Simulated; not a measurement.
## Scatterers in a linear In chain

Wanted: T(E), conductance and thermopower of the chain with each of a few defects.

Method: DFT LDA, plane waves, PAW; relaxation of a chain's period, in the first sound run; inputs show where later runs differ.

### Step 1. Set-up

The cell holds 1 atom: 1 In. Its edges and angles: a = 7.500 Å, b = 7.500 Å, c = 2.641 Å, α = 90.0°, β = 90.0°, γ = 90.0°. Vacuum lies along a and b. The structure's axis is c.

### Step 2. The relaxed wire

Band widths follow the bond lengths, so the chain is relaxed first. The atoms and the third cell vector are free; the box across stays fixed as vacuum. Moments are seeded so that a magnetic state can form if it lies lower. A Fermi-Dirac smearing is set since the result may be a metal. The pressure printed is a third of the stress's trace over the whole box, vacuum included; only the stress along the axis is relaxed.

File input.yaml:

```yaml
crystal:
  lattice:
    - [7.5, 0.0, 0.0]
    - [0.0, 7.5, 0.0]
    - [0.0, 0.0, 2.6412]
  atoms:
    - { symbol: In, position: [0.5, 0.5, 0.0], spin: 0.5 }
magnetization:
  spin_polarized: true
kpoints:
  mp_grid: { grid: [1, 1, 31] }
scf:
  occupations: { method: fermi_dirac, width: 0.05 }
hamiltonian:
  xc: lda
relax:
  cell: { fix: [a, b, alpha, beta, gamma] }
  max_steps: 60
```

On the command line:

```console
dft run input.yaml --threads 4 --pin off --max-ram 8192MiB --backend cpu --events-out ev --progress --plain --runs-dir out
```

Numbers of over 12 decimals in the logs are rounded to 6 here.

Log:

```text
Engine: dft, aarch64-unknown-linux-gnu
Pseudopotentials: kind: paw
Pseudopotential: In, paw, valence charge 13, recommended cutoff 420 eV (normal), In.paw
Functional definition: SPW92
  exchange = slater_x
  correlation = pw_c
Crystal: 1 atoms, lattice volume = 148.567 Å³
Basis set: ecut = 420 eV, 2929 PW (Γ)
Bands: 11, of which v1, the nominal top of the filled ones, is band 7 counted from 1 (6 counted from 0)
Symmetry: 16 space group operations
Space group: P4/mmm (ITA 123), of the structure as read, at distance tolerance 5.3e-5 Å
Magnetic group: BNS 123.339 (UNI 999), of the structure as read, at distance tolerance 5.3e-5 Å
k-points: 16 of 31
Non-local potential: In, projectors of the file, l = 0: 2, l = 1: 2, l = 2: 2, l = 3: 2
PAW form: soft (Blöchl's): semilocal exchange-correlation on the pseudo side does not see the compensation charge
PAW frozen core: In, regenerated for the run's functional, and the local potential with it (the file was generated under x = pbe(κ = 0.804, μ = 0.219515), c = pbe(β = 0.066725))
PAW one-centre angular grid: In, 590 points (default); XC on 64 Gauss nodes
Initial density: superposition of atomic densities (neutral atoms: chi_scale 0, normalization atom)
Starting moments: Σ|m| = 0.5 μB on 1 of 1 site
Initial wavefunctions: pseudopotential atomic-orbital guess
Functional: x = slater, c = lda
iter 1 solved again at ethr=1.74e-3 eV; its pass at ethr=3.10e-3 eV (dr2=2.27e-1 eV) is discarded
SCF iter   1: F=—  HF=-5455.635159 eV  |F-HF|=—  |Δ(HF+E_count)|=         —  Δρ=1.29e-2 (↑1.29e-2 ↓9.57e-3)  dr2=2.31e-1  dr2_m=1.41e-1  M=0.078 μB ∫|m|=0.078 μB  β_m=0.30  ethr=1.74e-3  ⟨swp⟩=1.0  Hψ=2918  notcnv=0
preconditioner: auto → LDOS  [metal: Δε(μ)=0.087 eV  Ē_g=16.132 eV  σ=0.050 eV  W_gap=0.39  n_scr=12 (ndim 8)  ℏωp=11.0 eV  f_vac=0.601  D(μ)=1.57/eV (n_scr^D=8)]
spin=Collinear: LDOS preconditioning applied to the charge; magnetization (m = ρ↑ − ρ↓) channel mixes plain (no charge-response kernel on spin).
SCF iter   2: F=—  HF=-5455.594755 eV  |F-HF|=—  |Δ(HF+E_count)|=   4.04e-2  Δρ=8.39e-3 (↑8.39e-3 ↓7.38e-3)  dr2=1.09e-1  dr2_m=7.10e-2  M=0.061 μB ∫|m|=0.061 μB  β_m=0.30  ethr=1.74e-3  ⟨swp⟩=1.4  Hψ=364  notcnv=0
SCF iter   3: F=—  HF=-5455.566940 eV  |F-HF|=—  |Δ(HF+E_count)|=   2.78e-2  Δρ=6.11e-3 (↑4.32e-3 ↓6.11e-3)  dr2=1.67e-2  dr2_m=3.58e-2  M=0.049 μB ∫|m|=0.049 μB  β_m=0.30  ethr=8.35e-4  ⟨swp⟩=2.6  Hψ=719  notcnv=0
SCF iter   4: F=—  HF=-5455.567648 eV  |F-HF|=—  |Δ(HF+E_count)|=   7.09e-4  Δρ=4.05e-3 (↑4.05e-3 ↓3.30e-3)  dr2=3.63e-3  dr2_m=1.80e-2  M=0.040 μB ∫|m|=0.040 μB  β_m=0.30  ethr=1.28e-4  ⟨swp⟩=2.3  Hψ=720  notcnv=0
SCF iter   5: F=—  HF=-5455.568867 eV  |F-HF|=—  |Δ(HF+E_count)|=   1.22e-3  Δρ=2.67e-3 (↑2.67e-3 ↓2.55e-3)  dr2=1.39e-3  dr2_m=9.07e-3  M=0.033 μB ∫|m|=0.033 μB  β_m=0.30  ethr=2.79e-5  ⟨swp⟩=2.2  Hψ=554  notcnv=0
SCF iter   6: F=—  HF=-5455.569754 eV  |F-HF|=—  |Δ(HF+E_count)|=   8.87e-4  Δρ=1.84e-3 (↑1.84e-3 ↓1.83e-3)  dr2=5.34e-5  dr2_m=4.57e-3  M=0.027 μB ∫|m|=0.027 μB  β_m=0.30  ethr=1.07e-5  ⟨swp⟩=2.1  Hψ=407  notcnv=0
SCF iter   7: F=—  HF=-5455.570328 eV  |F-HF|=—  |Δ(HF+E_count)|=   5.74e-4  Δρ=1.30e-3 (↑1.30e-3 ↓1.30e-3)  dr2=2.16e-5  dr2_m=2.31e-3  M=0.023 μB ∫|m|=0.023 μB  β_m=0.30  ethr=4.11e-7  ⟨swp⟩=1.5  Hψ=384  notcnv=0
Mixer restart at iter 7: flushing history
spin-set hold released at iteration 7 (site moments contracting): the magnetisation degrees of freedom join the quasi-Newton model from the next iteration; the mixer history was flushed
SCF iter   8: F=—  HF=-5455.570623 eV  |F-HF|=—  |Δ(HF+E_count)|=   2.95e-4  Δρ=9.28e-4 (↑9.28e-4 ↓9.27e-4)  dr2=1.24e-5  dr2_m=1.17e-3  M=0.019 μB ∫|m|=0.019 μB  β_m=0.65  ethr=1.66e-7  ⟨swp⟩=1.1  Hψ=360  notcnv=0
SCF iter   9: F=—  HF=-5455.570991 eV  |F-HF|=—  |Δ(HF+E_count)|=   3.69e-4  Δρ=4.87e-5 (↑4.31e-5 ↓4.87e-5)  dr2=5.07e-7  dr2_m=2.81e-6  M=0.007 μB ∫|m|=0.007 μB  β_m=0.82  ethr=9.56e-8  ⟨swp⟩=2.8  Hψ=556  notcnv=0
SCF iter  10: F=—  HF=-5455.571004 eV  |F-HF|=—  |Δ(HF+E_count)|=   1.33e-5  Δρ=2.75e-5 (↑2.43e-5 ↓2.75e-5)  dr2=1.16e-7  dr2_m=9.06e-7  M=0.004 μB ∫|m|=0.004 μB  β_m=0.91  ethr=7.69e-10  ⟨swp⟩=5.0  Hψ=1162  notcnv=0
SCF iter  11: F=—  HF=-5455.571011 eV  |F-HF|=—  |Δ(HF+E_count)|=   6.29e-6  Δρ=3.40e-6 (↑3.40e-6 ↓2.91e-6)  dr2=3.00e-8  dr2_m=3.69e-9  M=0.000 μB ∫|m|=0.000 μB  β_m=0.84  ethr=7.69e-10  ⟨swp⟩=5.0  Hψ=1167  notcnv=0
SCF iter  12: F=—  HF=-5455.571011 eV  |F-HF|=—  |Δ(HF+E_count)|=   1.52e-8  Δρ=1.09e-6 (↑9.82e-7 ↓1.09e-6)  dr2=4.54e-9  dr2_m=1.70e-10  M=0.000 μB ∫|m|=0.000 μB  β_m=0.78  ethr=2.31e-10  ⟨swp⟩=3.8  Hψ=942  notcnv=0
SCF iter  13: F=—  HF=-5455.571011 eV  |F-HF|=—  |Δ(HF+E_count)|=  6.73e-11  Δρ=2.61e-7 (↑2.61e-7 ↓2.40e-7)  dr2=2.78e-10  dr2_m=2.33e-11  M=0.000 μB ∫|m|=0.000 μB  β_m=0.89  ethr=3.49e-11  ⟨swp⟩=3.0  Hψ=898  notcnv=0
SCF iter  14: F=-5455.571011 eV  HF=-5455.571011 eV  |F-HF|=1.82e-12  |Δ(HF+E_count)|=  1.98e-10  Δρ=5.08e-8 (↑5.08e-8 ↓4.34e-8)  dr2=1.22e-11  dr2_m=1.26e-12  M=0.000 μB ∫|m|=0.000 μB  ethr=2.14e-12  ⟨swp⟩=2.4  Hψ=703  notcnv=0
WARN: the starting moments were not kept: the SCF closed with an absolute magnetisation of 4.6e-6 μB, where they sum to 0.5 μB in size (1 site). That is at most 0.1 of that sum. Measured as dr2_m measures the in/out step, that magnetisation stands 1.1e-12 eV from none, at or under the dr2_threshold of 1.0e-7 eV: it is no larger than a step whose dr2_m would equal this threshold. The system may hold no moment; this SC [...]
SCF 1 converged in 14 iterations: F = -5455.571011 eV  dr2 = 1.22e-11
  greatest PAW one-centre occupation: 0.983 electrons in one spin orbital (limit 2), on the In atom at site 0 (counted from 0), in its partial waves of l = 2
relax step   1: F+E_penalty+E_count = -5455.57101065 eV  Δ(F+E_penalty+E_count) = +0.000e0 eV  max|allowed force component| = 0.000e0 eV/Å  Δτ_max = 0.0000 Å  P = +0.378 GPa  Ω = 148.567 Å³  fix = [a, b, alpha, beta, gamma]  reactions: a +0.194, b +0.194 GPa  (14 SCF iters, dr2 threshold 1.00e-7 eV, accepted)
Crystal: 1 atoms, lattice volume = 150.504 Å³
Basis set: ecut = 420 eV, 3009 PW (Γ)
Initial density: handed on by an earlier stage of this run
Starting moments: Σ|m| = 0.5 μB on 1 of 1 site; this step starts from the density that it was given
Initial wavefunctions: those handed on with the density
iter 1 solved again at ethr=4.44e-6 eV; its pass at ethr=3.10e-3 eV (dr2=5.77e-4 eV) is discarded
[...]
preconditioner: auto → none  [insulator: Δε(μ)=0.182 eV  Ē_g=16.031 eV  σ=0.050 eV  W_gap=0.70  n_scr=12 (ndim 8)  ℏωp=10.9 eV  f_vac=0.629  D(μ)=1.50/eV (n_scr^D=8)  ε∞_Penn≈1.5]
SCF iter   2: F=—  HF=-5455.576301 eV  |F-HF|=—  |Δ(HF+E_count)|=   5.09e-6  Δρ=4.02e-5 (↑4.02e-5 ↓3.57e-5)  dr2=7.37e-6  dr2_m=4.49e-7  M=-0.000 μB ∫|m|=0.000 μB  β_m=0.51  ethr=6.22e-8  ⟨swp⟩=2.4  Hψ=563  notcnv=0
SCF iter   3: F=—  HF=-5455.576299 eV  |F-HF|=—  |Δ(HF+E_count)|=   1.90e-6  Δρ=8.04e-6 (↑8.04e-6 ↓5.49e-6)  dr2=8.13e-8  dr2_m=2.41e-8  M=-0.000 μB ∫|m|=0.000 μB  β_m=0.57  ethr=3.21e-8  ⟨swp⟩=2.2  Hψ=560  notcnv=0
iter 4 did not close the SCF: its close was put off for a magnetic moment that had not settled (scf_convergence_deferred on its scf_iter line)
SCF iter   4: F=-5455.576299 eV  HF=-5455.576299 eV  |F-HF|=2.19e-9  |Δ(HF+E_count)|=   2.22e-8  Δρ=2.37e-6 (↑2.37e-6 ↓1.81e-6)  dr2=6.17e-9  dr2_m=2.36e-9  M=-0.000 μB ∫|m|=0.000 μB  β_m=0.62  ethr=2.08e-10  ⟨swp⟩=4.0  Hψ=1061  notcnv=0
iter 5 did not close the SCF: its close was put off for a magnetic moment that had not settled (scf_convergence_deferred on its scf_iter line)
SCF iter   5: F=-5455.576299 eV  HF=-5455.576299 eV  |F-HF|=4.65e-10  |Δ(HF+E_count)|=   3.17e-9  Δρ=3.80e-7 (↑3.80e-7 ↓3.80e-7)  dr2=2.74e-11  dr2_m=1.89e-10  M=-0.000 μB ∫|m|=0.000 μB  β_m=0.81  ethr=2.69e-11  ⟨swp⟩=1.4  Hψ=1068  notcnv=0
iter 6 did not close the SCF: its close was put off for a magnetic moment that had not settled (scf_convergence_deferred on its scf_iter line)
SCF iter   6: F=-5455.576299 eV  HF=-5455.576299 eV  |F-HF|=1.04e-10  |Δ(HF+E_count)|=  7.35e-10  Δρ=1.54e-7 (↑1.54e-7 ↓1.51e-7)  dr2=4.12e-13  dr2_m=3.22e-11  M=-0.000 μB ∫|m|=0.000 μB  β_m=0.90  ethr=1.00e-12  ⟨swp⟩=1.0  Hψ=1037  notcnv=0
SCF iter   7: F=-5455.576299 eV  HF=-5455.576299 eV  |F-HF|=1.00e-11  |Δ(HF+E_count)|=  2.02e-10  Δρ=4.86e-8 (↑4.75e-8 ↓4.86e-8)  dr2=2.09e-13  dr2_m=3.11e-12  M=-0.000 μB ∫|m|=0.000 μB  ethr=1.00e-12  ⟨swp⟩=1.0  Hψ=952  notcnv=0
the starting moments were not kept: the SCF closed with an absolute magnetisation of 8.8e-6 μB, where they sum to 0.5 μB in size (1 site). That is at most 0.1 of that sum. Measured as dr2_m measures the in/out step, that magnetisation stands 4.1e-12 eV from none, at or under the dr2_threshold of 4.8e-8 eV: it is no larger than a step whose dr2_m would equal this threshold.
SCF 3 converged in 7 iterations: F = -5455.576299 eV  dr2 = 2.09e-13
relax step   3: F+E_penalty+E_count = -5455.57629930 eV  Δ(F+E_penalty+E_count) = -2.326e-4 eV  max|allowed force component| = 0.000e0 eV/Å  Δτ_max = 0.0000 Å  P = +0.144 GPa  Ω = 150.945 Å³  energy of the carried Pulay correction = -7.903e-5 eV  fix = [a, b, alpha, beta, gamma]  reactions: a +0.193, b +0.193 GPa  (7 SCF iters, dr2 threshold 4.77e-8 eV, accepted)
Initial wavefunctions: pseudopotential atomic-orbital guess (no wavefunctions were taken with the density)
iter 1 solved again at ethr=3.78e-7 eV; its pass at ethr=3.10e-3 eV (dr2=4.91e-5 eV) is discarded
SCF iter   1: F=—  HF=-5455.576373 eV  |F-HF|=—  |Δ(HF+E_count)|=         —  Δρ=6.09e-6 (↑6.08e-6 ↓6.09e-6)  dr2=4.03e-8  dr2_m=3.24e-12  M=-0.000 μB ∫|m|=0.000 μB  β_m=0.30  ethr=3.78e-7  ⟨swp⟩=3.2  Hψ=3448  notcnv=0
eigensolver tolerance schedule: the retry pair's looser diagonalisation over-reported the residual by 1218.61 of it (diagonalisation noise at 0.17 of the residual, at the tolerance the schedule requests for it); recorded, not acted on — ethr = c·dr2/N_el stays at c = 1.0e-1
preconditioner: auto → none  [insulator: Δε(μ)=0.183 eV  Ē_g=16.030 eV  σ=0.050 eV  W_gap=0.70  n_scr=12 (ndim 8)  ℏωp=10.9 eV  f_vac=0.629  D(μ)=1.50/eV (n_scr^D=8)  ε∞_Penn≈1.5]
SCF iter   2: F=—  HF=-5455.576374 eV  |F-HF|=—  |Δ(HF+E_count)|=   1.54e-6  Δρ=4.07e-6 (↑4.06e-6 ↓4.07e-6)  dr2=1.62e-8  dr2_m=2.29e-12  M=-0.000 μB ∫|m|=0.000 μB  β_m=0.54  ethr=3.10e-10  ⟨swp⟩=2.4  Hψ=568  notcnv=0
SCF iter   3: F=—  HF=-5455.576375 eV  |F-HF|=—  |Δ(HF+E_count)|=   4.88e-7  Δρ=6.69e-7 (↑6.65e-7 ↓6.69e-7)  dr2=3.90e-10  dr2_m=7.77e-13  M=-0.000 μB ∫|m|=0.000 μB  β_m=0.57  ethr=1.24e-10  ⟨swp⟩=2.0  Hψ=570  notcnv=0
SCF iter   4: F=-5455.576375 eV  HF=-5455.576375 eV  |F-HF|=9.64e-11  |Δ(HF+E_count)|=   1.75e-8  Δρ=6.05e-8 (↑5.61e-8 ↓6.05e-8)  dr2=4.78e-12  dr2_m=3.17e-13  M=-0.000 μB ∫|m|=0.000 μB  ethr=1.00e-12  ⟨swp⟩=4.5  Hψ=1635  notcnv=0
the starting moments were not kept: the SCF closed with an absolute magnetisation of 2.7e-6 μB, where they sum to 0.5 μB in size (1 site). That is at most 0.1 of that sum. Measured as dr2_m measures the in/out step, that magnetisation stands 4.1e-13 eV from none, at or under the dr2_threshold of 1.0e-11 eV: it is no larger than a step whose dr2_m would equal this threshold.
SCF 4 converged in 4 iterations: F = -5455.576375 eV  dr2 = 4.78e-12
relax step   4: F+E_penalty+E_count = -5455.57637468 eV  Δ(F+E_penalty+E_count) = -7.538e-5 eV  max|allowed force component| = 0.000e0 eV/Å  Δτ_max = 0.0000 Å  P = +0.144 GPa  Ω = 150.945 Å³  fix = [a, b, alpha, beta, gamma]  reactions: a +0.193, b +0.193 GPa  stress off target by 4.53e-2 GPa on what of the cell is left free  SCF on the basis re-selected at this cell (its energy is not comparable with the rows above)  (4 SCF iters)
basis re-selected at this cell: Δ(F+E_penalty+E_count) = -7.538e-5 eV, ΔP = -0.000 GPa vs the last step (what re-selecting the basis moved, of the pressure what is left beyond the Pulay correction that the steps carried, after the strain that the cell walked since its last selection, with what the two solves' SCF thresholds leave and, on support functions, any second-order correction that the steps lacked; it is no measure of the basis error at this ecutwfc). This SCF's stress stands 4.53e-2 GPa from its target on what of the cell is left free (relax.cell.stress_tol is 5.00e-2 GPa) and its largest allowed force component is 0.00e0 eV/Å (relax.f_tol is 1.00e-2 eV/Å): [rest of the remark cut]
SCF converged after 4 iterations
Magnetization: -0.0000 μB (6.5000 up, 6.5000 down)
Absolute magnetization: 0.0000 μB (∫|ρ↑−ρ↓|, with the PAW one-centre terms)
Spin contamination: 0.0000 ħ² per cell (⟨S²⟩ above its minimum at these occupations)
Per-site moments (μB) at R_I (Å): [(-4.7520798349444094e-7, 1.106932)]
Free energy (F): -5455.576375 eV
Harris-Foulkes:  -5455.576375 eV  (|F-HF|=9.64e-11)
Internal energy: -5455.563033 eV  (E = F + TS)
E sigma→0 (E₀):  -5455.569704 eV
Entropy (-TS):   -0.013342 eV (-13.342 meV/atom)
Fermi energy:    -1.482452 eV
--- Per-component energies (eV) ---
  E_band       = -177.551698
  E_kinetic    = 241.640469
  E_local      = -2569.760666  (includes V_loc(G=0)·N_el)
  E_nonlocal   = 368.854602
  E_hartree    = 1089.953086
  E_xc         = -212.691619
  E_vxc        = -99.750660  (∫ρ·V_xc dr)
  E_paw        = -4012.302067  (= ΣΔE_a)
  E_vpaw       = -298.441659  (= ΣTr[D̂ρ^β])
  E_aug_tail   = 0.000025  (compensation charges beyond the density's cutoff)
  E_ewald      = -361.541400
  E_core_change = 0.284536  (= ΣΔE_core)
  E_smearing   = -0.013342  (= −TS)
  E_closure    = -0.000000  (closes the sum)
  Σ components = -5455.576375   (vs F -5455.576375, Δ=0.00e0)
--- Forces (eV/Å), atoms counted from 1 ---
  atom   1  In     0.00000000     0.00000000     0.00000000
  max |Σ_I F_I| component: 1.14e-28 eV/Å
--- Stress (GPa, compression-positive) ---
        0.193182       0.000000       0.000000
        0.000000       0.193182       0.000000
        0.000000       0.000000       0.045329
  P = ⅓ Tr σ = 0.1439 GPa (1.439 kbar)
--- Relaxed structure (3 steps of the walk, 3 accepted, 1 SCFs on fresh bases) ---
  F+E_penalty+E_count = -5455.57637468 eV   max|allowed force component| = 0.000e0 eV/Å   (the final SCF, on the basis selected at the relaxed cell)
  cell:  # Å, volume = 150.9453 Å³
    - [7.5, 0.0, 0.0]
    - [0.0, 7.5, 0.0]
    - [0.0, 0.0, 2.683472]
  atoms:
    - { symbol: In, position: [0.5, 0.5, 0.0] }
```

The job ended after 4.3 s (4 threads of Arm Neoverse V1, shared host; peak memory 0.37 GiB; 15 s of CPU time).

The steps of the relaxation:

| step | energy less that of the first step (eV) | largest force component (eV/Å) | pressure (GPa) | volume (Å³) |
| --- | --- | --- | --- | --- |
| 1 | 0.0000 | 0.0000 | 0.38 | 148.57 |
| 2 | -0.0051 | 0.0000 | 0.18 | 150.50 |
| 3 | -0.0053 | 0.0000 | 0.14 | 150.95 |
| 4* | -0.0054 | 0.0000 | 0.14 | 150.95 |

Relaxation steps marked * repeat the geometry before them on a plane-wave basis chosen anew for their cell, so energy and pressure can jump there.

| cell as run | before | after | change |
| --- | --- | --- | --- |
| c (Å) | 2.641 | 2.683 | +1.6 % |

The relaxed structure:

```
In
1.0
     7.50000    0.00000    0.00000
     0.00000    7.50000    0.00000
     0.00000    0.00000    2.68347
In
1
Direct
  0.50000 0.50000 0.00000
```

This step gave:

| Item | Value |
| --- | --- |
| energy at zero smearing | -5455.5697 eV |
| cell length along the wire | 2.683 Å |

The cell's length comes to 2.683 Å with no moment.

[end of part 1 of 6]

[Logs are printed without paths, hosts, clocks, repeated set-up lines and the standing remarks that a program may print on its own settings, such as how far it seeks lower states.]

[Hosts, paths, dates, database ids (printed as entryN), source tags and the programs' standing remarks are cut or masked in the printed files.]
